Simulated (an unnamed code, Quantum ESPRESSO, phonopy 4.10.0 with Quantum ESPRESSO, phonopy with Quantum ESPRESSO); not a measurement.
# Cs3HS (Pm-3m): what a setting does to phonons from forces, part 2 of 2

Aim: how the phonons of Cs3HS (Pm-3m) from displaced cells move with one setting.

Quantum ESPRESSO 7.5; DFT PBEsol, plane waves, GBRV ultrasoft pseudopotentials (first level; the others are named where they enter).

So far, highest optical zone-centre mode (no LO-TO term) (cm⁻¹): step 5 (from forces to phonons, cutoff 52 Ry) 147; step 7 (cutoff 16 Ry) 145; step 10 (cutoff 24 Ry) 149; step 13 (cutoff 32 Ry) 147.

The structure was built from a prototype and need not be the compound's stable phase.

**15. Displaced cells, cutoff 40 Ry**

forces.py reads:

```python
import os
import numpy as np
from ase.io import read, write
from ase.calculators.espresso import Espresso, EspressoProfile
from glob import glob

def calculator(label):
    return Espresso(profile=EspressoProfile(command='mpirun -n 4 pw.x -nk 4', pseudo_dir=os.path.abspath('pseudo')), directory=label,
                    pseudopotentials={'H': 'H.upf', 'S': 'S.upf', 'Cs': 'Cs.upf'}, kpts=(4, 4, 4),
                    input_data=dict(ecutwfc=40.0, ecutrho=240.0, occupations='smearing', smearing='gaussian', degauss=0.002, conv_thr=1e-10,
                                    mixing_beta=0.7, electron_maxstep=200, tprnfor=True, tstress=False, disk_io='none'))

forces = []
for name in sorted(glob('POSCAR-*')):
    atoms = read(name, format='vasp')
    atoms.calc = calculator(name.replace('POSCAR', 'disp'))
    forces.append(atoms.get_forces())
    print(name, 'energy', round(atoms.get_potential_energy(), 6), 'eV  largest force', round(float(abs(forces[-1]).max()), 5), 'eV/A', flush=True)
np.save('forces.npy', np.array(forces))
```

POSCAR reads:

```
H  S  Cs
 1.0000000000000000
     6.5475066000000020    0.0000000000000000    0.0000000000000000
     0.0000000000000000    6.5475066000000020    0.0000000000000000
     0.0000000000000000    0.0000000000000000    6.5475066000000020
 H   S   Cs 
   1   1   3
Direct
  0.0000000000000000  0.0000000000000000  0.0000000000000000
  0.5000000000000000  0.5000000000000000  0.5000000000000000
  0.5000000000000000  0.5000000000000000  0.0000000000000000
  0.5000000000000000  0.0000000000000000  0.5000000000000000
  0.0000000000000000  0.5000000000000000  0.5000000000000000
```

displace.py reads:

```python
import phonopy
from phonopy.interface.calculator import read_crystal_structure, write_supercells_with_displacements

cell, info = read_crystal_structure('POSCAR', interface_mode='vasp')
ph = phonopy.Phonopy(cell, supercell_matrix=[1, 1, 1], primitive_matrix='P')
ph.generate_displacements(distance=0.02)
write_supercells_with_displacements('vasp', ph.supercell, ph.supercells_with_displacements)
ph.save('phonopy_disp.yaml')
print(len(ph.supercells_with_displacements), 'displaced supercells of', len(ph.supercell), 'atoms')
```

Run with:

```
python displace.py
python forces.py
```

The largest force components lie between 0.0049 and 0.042 eV/Å; forces this small want a tight SCF.

**16. From forces to phonons, cutoff 40 Ry**

phonons.py reads:

```python
import numpy as np
import phonopy

ph = phonopy.load('phonopy_disp.yaml', produce_fc=False, is_nac=False)
f = np.load('forces.npy')
ph.forces = f - f.mean(axis=1, keepdims=True)
ph.produce_force_constants()
ph.symmetrize_force_constants()
ph.run_qpoints([[0, 0, 0]])
print('THz', np.round(ph.qpoints.frequencies[0], 3))
ph.set_irreps([0, 0, 0], degeneracy_tolerance=0.05)
ph.show_irreps()
```

Run with:

```
python phonons.py
```

The highest optical mode goes from 147.3 cm⁻¹ in the first run to 148.1 cm⁻¹ in the same cell.

**17. Side by side: Quantum ESPRESSO PBEsol GBRV ultrasoft 52 (own cell) and Quantum ESPRESSO PBEsol GBRV ultrasoft 40**

Worked out from the results:

```
root-mean-square difference : 0.61 cm⁻¹
largest difference          : 0.84 cm⁻¹
```

Mode numbers are those of the first run; the acoustic modes at Γ are left out. Frequencies side by side, by row:

```
q (reciprocal lattice)  mode  Quantum ESPRESSO PBEsol GBRV ultrasoft 52 (own cell) (cm⁻¹)  Quantum ESPRESSO PBEsol GBRV ultrasoft 40 (cm⁻¹)
                 0 0 0     1                                                       -218.3                                            -217.8
                 0 0 0     2                                                       -218.3                                            -217.8
                 0 0 0     3                                                       -218.3                                            -217.8
                 0 0 0     4                                                       -22.34                                            -22.31
                 0 0 0     5                                                       -22.34                                            -22.31
                 0 0 0     6                                                       -22.34                                            -22.31
                 0 0 0    10                                                        57.97                                             58.81
                 0 0 0    11                                                        57.97                                             58.81
                 0 0 0    12                                                        57.97                                             58.81
                 0 0 0    13                                                        147.3                                             148.1
                 0 0 0    14                                                        147.3                                             148.1
                 0 0 0    15                                                        147.3                                             148.1
```

The largest difference on the solved modes is 0.84 cm⁻¹, 0.38 % of the first level's largest frequency in size.

**18. The ladder**

Results are set side by side.

Optical modes at the zone centre, no LO-TO term. Levels:

```csv
level,volume (Å³/atom),highest (cm⁻¹),median (cm⁻¹),lowest optical (cm⁻¹),imaginary modes
Quantum ESPRESSO PBEsol GBRV ultrasoft 52 (own cell),56.14,147.3,17.8,-218.3,6
Quantum ESPRESSO PBEsol GBRV ultrasoft 16,56.14,144.9,10.5,-266.5,6
Quantum ESPRESSO PBEsol GBRV ultrasoft 24,56.14,148.8,18.4,-217.5,6
Quantum ESPRESSO PBEsol GBRV ultrasoft 32,56.14,147.3,17.7,-218.9,6
Quantum ESPRESSO PBEsol GBRV ultrasoft 40,56.14,148.1,18.2,-217.8,6
```

The highest mode spans 144.9 to 148.8 cm⁻¹ over the rows.

**19. Outcome**

| Item | Value |
| --- | --- |
| space group after relaxation | Pm-3m |
| highest and lowest optical mode, Quantum ESPRESSO PBEsol GBRV ultrasoft 52 (own cell) | 147 and -218 cm⁻¹ |
| highest and lowest optical mode, Quantum ESPRESSO PBEsol GBRV ultrasoft 16 | 145 and -266 cm⁻¹ |
| highest and lowest optical mode, Quantum ESPRESSO PBEsol GBRV ultrasoft 24 | 149 and -218 cm⁻¹ |
| highest and lowest optical mode, Quantum ESPRESSO PBEsol GBRV ultrasoft 32 | 147 and -219 cm⁻¹ |
| highest and lowest optical mode, Quantum ESPRESSO PBEsol GBRV ultrasoft 40 | 148 and -218 cm⁻¹ |
| highest optical zone-centre mode (no LO-TO term) (first level) | 147.3 cm⁻¹ |

Of the settings tried, Quantum ESPRESSO PBEsol GBRV ultrasoft 32 and Quantum ESPRESSO PBEsol GBRV ultrasoft 40 hold all modes within 1 cm⁻¹ of the first run, whose highest mode lies at 147 cm⁻¹. With Quantum ESPRESSO PBEsol the optical modes of Cs3HS at the zone centre run from 218i to 147 cm⁻¹, so the structure is a saddle point at this level. Without the LO-TO term the highest polar mode is the transverse one. Every level has imaginary modes at the zone centre, so this structure is a saddle point. Against the first run, Quantum ESPRESSO PBEsol GBRV ultrasoft 32 comes nearest (0.6 cm⁻¹ at most) and Quantum ESPRESSO PBEsol GBRV ultrasoft 16 is farthest (48.2 cm⁻¹). The first run is the reference of this series, not a converged limit; all members share its relaxed cell. These are harmonic frequencies at zero temperature: anharmonic shifts and linewidths and thermal expansion are left out. Spin-orbit coupling is left out, which can matter for the heavy elements here. The unnamed code's run uses PAW files made for PBE under another functional. The structure is a hypothetical one, built on a prototype.

[Host names and launcher messages were left out of these logs when they were recorded.]

[Logs are printed without paths, hosts, clocks, repeated set-up lines and the standing remarks that a program may print on its own settings, such as how far it seeks lower states.]

[Hosts, paths, dates, database ids (printed as entryN), source tags and the programs' standing remarks are cut or masked in the printed files.]
